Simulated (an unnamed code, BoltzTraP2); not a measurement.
**Band extrema and thermoelectric coefficients of KScTe2 (invented, CuAu-ordered zincblende type)**

Aim: where do the bands of KScTe2 (invented, CuAu-ordered zincblende type) have their extrema, how heavy are electrons and holes, and what Seebeck coefficient follows?

Method: DFT LDA, scalar-relativistic, plane waves, PAW, in the unnamed code.

Most raw output is cut from this account.

**1. Starting point**

Symmetry: P-4m2, No. 115, tetragonal system. Conventional cell: a = 5.295 Å, b = 5.295 Å, c = 7.488 Å, α = 90.00°, β = 90.00°, γ = 90.00°. Nearest to K lie 4 Te at 3.24 Å. Nearest to Sc lie 4 Te at 3.24 Å. Nearest to Te lie 2 Sc at 3.24 Å and 2 K at 3.24 Å. Farther neighbours and most contacts between anions are not listed.

**2. A first look on a coarse mesh**

A coarse mesh with broad smearing shows cheaply whether there is a gap and how far the cell is from rest. The later settings follow from it.

The input, input.yaml:

```yaml
crystal:
  lattice:
    - [5.29465, 0.0, 0.0]
    - [0.0, 5.29465, 0.0]
    - [0.0, 0.0, 7.48777]
  atoms:
    - { symbol: K, position: [0.0, 0.0, 0.0] }
    - { symbol: Sc, position: [0.5, 0.5, 0.5] }
    - { symbol: Te, position: [0.0, 0.5, 0.25] }
    - { symbol: Te, position: [0.5, 0.0, 0.75] }
kpoints:
  mp_grid: { grid: [4, 4, 4] }
hamiltonian:
  xc: lda
scf:
  occupations: { method: gaussian, width: 0.1 }
output:
  forces: true
  stress: true
  eigenvalues: true
```

Started as:

```
$ dft run input.yaml --threads 2 --pin off --max-ram 5120MiB --backend cpu --events-out ev --progress --plain --runs-dir out
```

Wall time 3.8 s (2 threads of Arm Neoverse V2, shared host); peak memory 0.41 GiB; 7.3 s of CPU time.

A gap read on the k-mesh alone can miss the band edges.

Numbers from this step:

- free energy: -17241.4172 eV
- pressure: -4.661 GPa
- energy per atom: -4310.3543 eV
- volume per atom: 52.48 Å³
- VBM k: -0.5, -0.5, 0
- CBM k: 0, 0, -0.5
- gap on the ground-state mesh: 1.203 eV
- direct gap on the ground-state mesh: 1.308 eV

Force by atom:

```csv
atom,x (eV/Å),y (eV/Å),z (eV/Å),size
K1,0.00,0.00,0.00,0.00
Sc2,0.00,0.00,0.00,0.00
Te3,0.00,0.00,1.92,1.92
Te4,0.00,0.00,-1.92,1.92
```

The cell starts stretched (-4.7 GPa), and the mesh shows a gap of 1.20 eV.

**3. Rough relaxation**

The start is far from rest, so a rough relaxation on the coarse mesh comes first.

Edit input.yaml of step 2 so:

```diff
@@ -20 +20,6 @@
   eigenvalues: true
+relax:
+  adjacent_minimum: "off"
+  f_tol: 0.05
+  max_steps: 80
+  cell: { stress_tol: 0.5 }
```

Run time: 38 s. Hardware: 2 threads; peak memory 0.45 GiB.

Step by step:

```csv
step,energy less that of the first step (eV),largest force component (eV/Å),pressure (GPa),volume (Å³)
1,0.0000,1.9155,-4.66,209.91
2,-0.9784,1.4119,-4.30,198.36
3,-1.7656,0.7046,-2.94,183.59
4,-2.0438,0.4463,0.69,165.14
5,-2.0830,0.0551,-0.27,167.67
6,-2.1054,0.0249,-0.20,166.35
7,-2.1424,0.1323,0.05,162.45
8,-2.1492,0.0303,-0.03,163.79
9*,-2.1477,0.0304,-0.04,163.79
```

Relaxation steps marked * repeat the geometry before them on a plane-wave basis chosen anew for their cell, so energy and pressure can jump there.

Forces are held to the 8 operations that the run works with; a distortion that breaks them can't arise in this run.

```csv
cell as run,before,after,change
a (Å),5.295,4.533,-14.4 %
b (Å),5.295,4.533,-14.4 %
c (Å),7.488,7.972,+6.5 %
volume (Å³/atom),52.48,40.95,-22.0 %
```

The atoms that moved most (Å, as changes of fractional coordinates times the final cell):

```csv
atom,dx,dy,dz,length
Te3,0.000,0.000,0.454,0.454
Te4,0.000,0.000,-0.454,0.454
```

Final coordinates:

```xyz
4
Lattice="4.5326 0.0000 0.0000 0.0000 4.5326 0.0000 0.0000 0.0000 7.9721" Properties=species:S:1:pos:R:3 pbc="T T T"
K     0.0000    0.0000    0.0000
Sc    2.2663    2.2663    3.9860
Te    0.0000    2.2663    2.4467
Te    2.2663    0.0000    5.5254
```

Numbers from this step:

- free energy: -17243.5649 eV
- pressure: -0.03549 GPa
- energy per atom: -4310.8912 eV
- volume per atom: 40.95 Å³
- VBM k: 0, 0, 0
- CBM k: -0.5, -0.5, 0
- gap on the ground-state mesh: 1.766 eV
- direct gap on the ground-state mesh: 2.082 eV

The relaxation ends with a largest force component of 0.030 eV/Å and a pressure of -0.04 GPa.

**4. Relaxation**

Gaps and masses hang on the geometry, which is therefore relaxed at this level first.

The input, input.yaml:

```yaml
crystal:
  lattice:
    - [4.5326382854, 0.0, 0.0]
    - [0.0, 4.5326382854, 0.0]
    - [0.0, 0.0, 7.972091508]
  atoms:
    - { symbol: K, position: [0.0, 0.0, 0.0] }
    - { symbol: Sc, position: [0.5, 0.5, 0.5] }
    - { symbol: Te, position: [0.0, 0.5, 0.3069027605] }
    - { symbol: Te, position: [0.5, 0.0, 0.6930972395] }
kpoints:
  mp_grid: { grid: [6, 6, 4] }
hamiltonian:
  xc: lda
scf:
  occupations: { method: gaussian, width: 0.02 }
output:
  forces: true
  stress: true
  eigenvalues: true
relax:
  adjacent_minimum: "off"
  f_tol: 0.005
  max_steps: 80
  cell: { stress_tol: 0.05 }
```

Run time: 25 s. Hardware: 2 threads; peak memory 0.46 GiB; 49 s of CPU time.

The steps of the relaxation:

```csv
step,energy less that of the first step (eV),largest force component (eV/Å),pressure (GPa),volume (Å³)
1,0.0000,0.0307,-0.05,163.79
2,-0.0003,0.0023,-0.05,163.47
3,-0.0004,0.0019,-0.01,163.12
4*,-0.0004,0.0019,-0.01,163.12
```

Relaxation steps marked * repeat the geometry before them on a plane-wave basis chosen anew for their cell, so energy and pressure can jump there.

The run keeps the 8 symmetry operations that it works with, so distortions that break them were not tested.

```csv
"conventional cell, symmetrised",before,after,change
a (Å),4.533,4.523,-0.2 %
b (Å),4.533,4.523,-0.2 %
c (Å),7.972,7.972,-0.0 %
volume (Å³/atom),40.95,40.78,-0.4 %
```

The relaxed structure:

```cif
data_structure
_symmetry_space_group_name_H-M 'P 1'
_symmetry_Int_Tables_number 1
_cell_length_a 4.5235
_cell_length_b 4.5235
_cell_length_c 7.9720
_cell_angle_alpha 90.000
_cell_angle_beta 90.000
_cell_angle_gamma 90.000
_cell_volume 163.12
loop_
_atom_site_label
_atom_site_type_symbol
_atom_site_fract_x
_atom_site_fract_y
_atom_site_fract_z
_atom_site_occupancy
K1 K 0.00000 0.00000 0.00000 1
Sc2 Sc 0.50000 0.50000 0.50000 1
Te3 Te 0.00000 0.50000 0.30579 1
Te4 Te 0.50000 0.00000 0.69421 1
```

This step gave:

```yaml
free_energy: -17243.5691 eV
pressure: -0.007828 GPa
energy_per_atom: -4310.8923 eV
volume_per_atom: 40.78 Å³
gap_on_the_ground_state_mesh: 1.759 eV
direct_gap_on_the_ground_state_mesh: 2.090 eV
```

The cell shrank by 0.4 % in volume. First to last step the energy falls by 0.000 eV, across changes of basis; the largest move, 0.009 Å, is that of Te4 and 1 other atom alike.

**5. Tight relaxation**

The runs that follow take small differences, which need a base closer to rest than an ordinary relaxation gives.

The input, input.yaml:

```yaml
crystal:
  lattice:
    - [4.5234738836, 0.0, 0.0]
    - [0.0, 4.5234738836, 0.0]
    - [0.0, 0.0, 7.9720052856]
  atoms:
    - { symbol: K, position: [0.0, 0.0, 0.0] }
    - { symbol: Sc, position: [0.5, 0.5, 0.5] }
    - { symbol: Te, position: [0.0, 0.5, 0.3057949497] }
    - { symbol: Te, position: [0.5, 0.0, 0.6942050503] }
kpoints:
  mp_grid: { grid: [6, 6, 4] }
hamiltonian:
  xc: lda
scf:
  occupations: { method: fixed }
output:
  forces: true
  stress: true
  eigenvalues: true
  write_density: true
  write_potential: true
  elf: true
  volumetric_format: npy
relax:
  adjacent_minimum: "off"
  f_tol: 0.001
  max_steps: 60
  cell: { stress_tol: 0.01 }
```

The job ended after 26 s (2 threads; peak memory 0.45 GiB; 52 s of CPU time).

Little changed from the start: no atom moved by 0.005 Å and no cell edge by 0.1 %.

Numbers from this step:

| Property | Result |
| --- | --- |
| pressure | 0.002670 GPa |
| volume per atom | 40.76 Å³ |
| gap on the ground-state mesh | 1.758 eV |
| direct gap on the ground-state mesh | 2.092 eV |

ELF in the ac plane at fractional y = 0.000, with atoms of K and Te within 0.2 Å of it. It is the smooth field of the valence electrons, not physical close to the nuclei.

Values, 24 rows by 14 columns, each cell a mean:
```
0.73 0.83 0.85 0.51 0.11 0.05 0.21 0.30 0.13 0.05 0.21 0.72 0.86 0.80
0.86 0.84 0.69 0.24 0.08 0.23 0.54 0.62 0.43 0.14 0.09 0.43 0.77 0.86
0.73 0.60 0.28 0.09 0.24 0.59 0.75 0.77 0.72 0.45 0.15 0.13 0.41 0.67
0.17 0.10 0.08 0.30 0.63 0.74 0.70 0.68 0.71 0.72 0.53 0.17 0.08 0.13
0.03 0.08 0.29 0.64 0.70 0.61 0.52 0.49 0.55 0.65 0.71 0.51 0.18 0.05
0.05 0.20 0.57 0.73 0.61 0.45 0.23 0.17 0.31 0.52 0.66 0.71 0.42 0.11
0.07 0.29 0.65 0.68 0.53 0.25 0.03 0.01 0.08 0.38 0.59 0.72 0.53 0.17
0.07 0.28 0.63 0.66 0.51 0.25 0.03 0.01 0.08 0.38 0.57 0.70 0.51 0.16
0.05 0.23 0.57 0.67 0.55 0.39 0.17 0.12 0.25 0.46 0.60 0.68 0.45 0.13
0.04 0.14 0.44 0.66 0.64 0.54 0.47 0.45 0.50 0.58 0.67 0.60 0.32 0.08
0.02 0.07 0.26 0.53 0.65 0.66 0.63 0.62 0.64 0.67 0.63 0.43 0.17 0.04
0.02 0.03 0.11 0.31 0.51 0.64 0.68 0.69 0.67 0.60 0.44 0.21 0.07 0.02
0.02 0.02 0.04 0.10 0.22 0.38 0.49 0.51 0.46 0.32 0.17 0.06 0.03 0.02
0.02 0.03 0.03 0.04 0.08 0.15 0.22 0.24 0.19 0.12 0.06 0.04 0.03 0.02
0.04 0.03 0.03 0.03 0.04 0.05 0.06 0.07 0.06 0.04 0.03 0.03 0.03 0.04
0.05 0.05 0.04 0.04 0.03 0.03 0.02 0.02 0.02 0.03 0.03 0.04 0.04 0.05
0.06 0.05 0.05 0.04 0.03 0.02 0.02 0.01 0.02 0.03 0.03 0.04 0.05 0.05
0.05 0.05 0.04 0.04 0.03 0.02 0.01 0.01 0.01 0.02 0.03 0.04 0.05 0.05
0.03 0.03 0.03 0.02 0.02 0.01 0.01 0.01 0.01 0.02 0.02 0.02 0.03 0.03
0.09 0.07 0.04 0.02 0.01 0.01 0.01 0.01 0.01 0.01 0.01 0.02 0.05 0.08
0.50 0.41 0.23 0.06 0.02 0.01 0.00 0.00 0.00 0.01 0.02 0.12 0.31 0.46
0.86 0.83 0.71 0.35 0.08 0.01 0.00 0.00 0.00 0.02 0.15 0.53 0.77 0.85
0.80 0.86 0.85 0.59 0.18 0.02 0.01 0.01 0.01 0.04 0.31 0.75 0.87 0.84
0.60 0.80 0.87 0.65 0.19 0.02 0.04 0.06 0.02 0.05 0.34 0.80 0.86 0.73
```
Columns run along a (4.5 Å), rows up along c (8.0 Å). Atoms in or near the plane, at fractional coordinates: K at (0.00, 0.00), Te at (0.50, 0.69).

Valence density in the ac plane at fractional y = 0.000, with atoms of K and Te within 0.2 Å of it. It is the smooth field of the valence electrons, not physical close to the nuclei.

Ten steps, logarithmic in the rise over the least value, from '0' (0 e/Å³) to '9' (14 e/Å³), each cell a mean:
```
76520000001357
65310000001245
33211111111123
11111222221111
00112344432100
00123577642100
00124799863110
00124799853110
00123578742100
00012344432100
00011222221000
00001111110000
00000000000000
00000000000000
00000000000000
00000000000000
00000000000000
00000000000000
00000000000000
00000000000000
21100000000012
54310000000135
76420000001356
77520000001367
```
Columns run along a (4.5 Å), rows up along c (8.0 Å). Atoms in or near the plane, at fractional coordinates: K at (0.00, 0.00), Te at (0.50, 0.69).

Electrostatic potential energy in the ac plane at fractional y = 0.000, with atoms of K and Te within 0.2 Å of it. With pseudopotentials it is smooth inside the atoms' cores, unlike the true potential.

Ten even steps from '_' (-32 eV) to '@' (12 eV), each cell a mean:
```
____::##%%%%@@@@%%%%%%++..__
__::++##%%%%@@@@%%%%%%##==..
++**##%%%%%%%%%%%%%%%%%%##**
%%%%%%%%%%####**##%%%%%%%%%%
%%%%%%%%##++======**%%%%%%%%
@@@@%%%%++==%%%%##==**%%@@@@
@@@@%%##==##@@@@@@++++%%@@@@
@@@@@@##==##@@@@@@++++%%@@@@
@@@@@@%%++++%%@@##==**%%@@@@
@@@@@@%%##++======**%%@@@@@@
@@@@@@@@%%####**##%%%%@@@@@@
@@@@@@@@@@%%%%%%%%@@@@@@@@@@
@@@@@@@@@@@@@@@@@@@@@@@@@@@@
@@@@@@@@@@@@@@@@@@@@@@@@@@@@
@@@@@@@@@@@@@@@@@@@@@@@@@@@@
@@@@@@@@@@@@@@@@@@@@@@@@@@@@
@@@@@@@@@@@@@@@@@@@@@@@@@@@@
@@@@@@@@@@@@@@@@@@@@@@@@@@@@
@@@@@@@@@@@@@@@@@@@@@@@@@@@@
%%%%%%%%@@@@@@@@@@@@@@%%%%%%
####%%%%%%@@@@@@@@%%%%%%%%##
::==**%%%%%%@@@@%%%%%%##++--
____--##%%%%%%%%%%%%%%**::__
____::**%%%%%%@@%%%%##++____
```
Columns run along a (4.5 Å; values clipped at the 3rd and 97th percentile), rows up along c (8.0 Å). Atoms in or near the plane, at fractional coordinates: K at (0.00, 0.00), Te at (0.50, 0.69).

**6. Bands over the whole zone**

Transport needs the bands over the whole zone. They are solved at fixed density on 14×14×8 points, with empty bands.

The input, input.yaml:

```yaml
crystal:
  lattice:
    - [4.5215102963, 0.0, 0.0]
    - [0.0, 4.5215102963, 0.0]
    - [0.0, 0.0, 7.9754461903]
  atoms:
    - { symbol: K, position: [0.0, 0.0, 0.0] }
    - { symbol: Sc, position: [0.5, 0.5, 0.5] }
    - { symbol: Te, position: [0.0, 0.5, 0.3057831796] }
    - { symbol: Te, position: [0.5, 0.0, 0.6942168204] }
kpoints:
  mp_grid: { grid: [6, 6, 4] }
  band_path:
    path:
      - [[0.0, 0.0, 0.0], [0.0, 0.5, 0.0], [0.5, 0.5, 0.0], [0.0, 0.0, 0.0], [0.0, 0.0, 0.5], [0.0, 0.5, 0.5], [0.5, 0.5, 0.5], [0.0, 0.0, 0.5]]
      - [[0.0, 0.5, 0.0], [0.0, 0.5, 0.5]]
      - [[0.5, 0.5, 0.0], [0.5, 0.5, 0.5]]
    npoints: 8
hamiltonian:
  xc: lda
scf:
  occupations: { method: gaussian, width: 0.01 }
  n_extra_bands: 10
output:
  eigenvalues: true
  boltztrap: { nscf_kmesh: [14, 14, 8] }
checkpoint:
  read: start.run
  write: ck
  compress: false
  write_wavefunctions: false
  write_every: 100000
```

Wall time 47 s (2 threads); peak memory 0.72 GiB.

The electronic bands at the labelled points (eV, zero at the Fermi level of the run; v1 is the highest filled band, c1 the lowest empty one):

```csv
point,v4,v3,v2,v1,c1,c2,c3,c4
Γ,-1.99,-1.99,-0.88,-0.88,1.27,1.47,1.78,1.97
halfway,-2.05,-1.93,-1.55,-0.89,1.32,1.63,1.80,2.47
X,-2.19,-1.86,-1.74,-0.91,1.37,1.92,1.94,1.97
halfway,-2.20,-1.91,-1.71,-1.18,1.19,1.30,1.53,2.03
M,-2.25,-1.63,-1.63,-1.21,0.88,0.88,1.45,1.76
halfway,-2.26,-1.99,-1.78,-1.11,1.13,1.54,1.69,2.35
Γ,-1.99,-1.99,-0.88,-0.88,1.27,1.47,1.78,1.97
halfway,-1.99,-1.99,-0.89,-0.89,1.26,1.47,1.63,2.58
Z,-1.99,-1.99,-0.89,-0.89,1.23,1.47,1.66,3.16
halfway,-2.17,-1.93,-1.40,-0.90,1.28,1.64,1.99,2.38
R,-2.12,-1.86,-1.41,-0.92,1.36,1.95,1.98,2.13
halfway,-2.26,-1.88,-1.65,-1.27,1.21,1.29,1.50,2.21
A,-2.38,-1.63,-1.63,-1.56,0.89,0.89,1.48,1.59
halfway,-2.31,-1.96,-1.69,-1.17,1.18,1.56,1.71,2.36
Z,-1.99,-1.99,-0.89,-0.89,1.23,1.47,1.66,3.16
jump to X,-2.19,-1.86,-1.74,-0.91,1.37,1.92,1.94,1.97
halfway,-2.15,-1.86,-1.56,-0.91,1.36,1.96,1.96,2.01
R,-2.12,-1.86,-1.41,-0.92,1.36,1.95,1.98,2.13
jump to M,-2.25,-1.63,-1.63,-1.21,0.88,0.88,1.45,1.76
halfway,-2.31,-1.63,-1.63,-1.38,0.88,0.88,1.46,1.67
A,-2.38,-1.63,-1.63,-1.56,0.89,0.89,1.48,1.59
```

The path shows an indirect gap of 1.76 eV (valence top at Γ, conduction bottom at M). The least direct gap is 2.09 eV.

**7. Curvature at the band edges**

The curvature is taken from levels at small steps around each extremum, in 13 directions and at two step lengths.

input.yaml, the sections that differ from step 6:

```yaml
kpoints:
  mp_grid: { grid: [6, 6, 4] }
output:
  eigenvalues: true
  eigenstates:
    kpoints:
      - [-0.5, -0.5, 0.0]
      - [-0.494243034, -0.5, 0.0]
      - [-0.5, -0.494243034, 0.0]
      - [-0.5, -0.5, 0.010154653]
      - [-0.495929211, -0.495929211, 0.0]
      - [-0.495929211, -0.504070789, 0.0]
      - [-0.495929211, -0.5, 0.007180424]
      - [-0.495929211, -0.5, -0.007180424]
      [... 151 more points cut here ...]
# crystal, hamiltonian, scf, checkpoint: as in step 6
```

The job ended after 37 s (2 threads; peak memory 0.68 GiB).

Numbers from this step:

* gap: 1.758 eV
* least direct gap at the extrema: 2.092 eV

Principal masses from central differences at 0.008 and 0.03 1/Å; none where several bands meet, where no mass tensor could be fitted or where the gap at the point is too small for a parabola. Band extrema:

```csv
band,point,k1,k2,k3,valleys in the zone,degeneracy,E - E_VBM (eV),direct gap there (eV),m1 (m_e),m2 (m_e),m3 (m_e),DOS mass of one valley (m_e),conductivity mass (m_e),non-parabolicity (1/eV)
conduction,M,-0.5,-0.5,0,1,2,1.758,2.092,-,-,-,-,-,-
conduction,Z,0,0,-0.5,1,1,2.105,2.12,2.41,2.41,4.09,2.87,2.79,-
valence,Γ,0,0,0,1,2,0,2.151,-,-,-,-,-,-
```

Cartesian directions of the cell. Directional masses, by row:

```csv
band,point,branch from the edge,offset from the edge (eV),m along 100 (m_e),m along 010 (m_e),m along 001 (m_e),m along 110 (m_e),m along 101 (m_e),m along 011 (m_e),m along 111 (m_e)
conduction,M,1,0,2.7,2.7,25.1,3.53,4.92,4.92,4.93
conduction,M,2,0,0.983,0.983,25.1,0.914,1.89,1.89,1.35
conduction,Z,1,0,2.41,2.41,4.11,2.41,3.03,3.03,2.79
valence,Γ,1,0,32.7,32.7,16.3,2.17,21.8,21.8,3.05
valence,Γ,2,0,0.362,0.362,16.3,0.429,0.711,0.711,0.638
```

The band alignment (eV, zero at the valence-band maximum):

```csv
,energy (eV)
conduction M,1.76
conduction M,1.76
conduction Z,2.10
valence Γ,0.00
valence Γ,0.00
```

The refined gap is 1.758 eV, within a few meV of the value on the ground-state mesh. Spin–orbit coupling is left out, and with these heavy atoms it can move the edges and change the masses.

[end of part 1 of 2]

[Launcher and loader lines and one remark on files are left out of these logs.]

[Logs are printed without paths, hosts, clocks, repeated set-up lines and the standing remarks that a program may print on its own settings, such as how far it seeks lower states.]

[Hosts, paths, dates, database ids (printed as entryN), source tags and the programs' standing remarks are cut or masked in the printed files.]
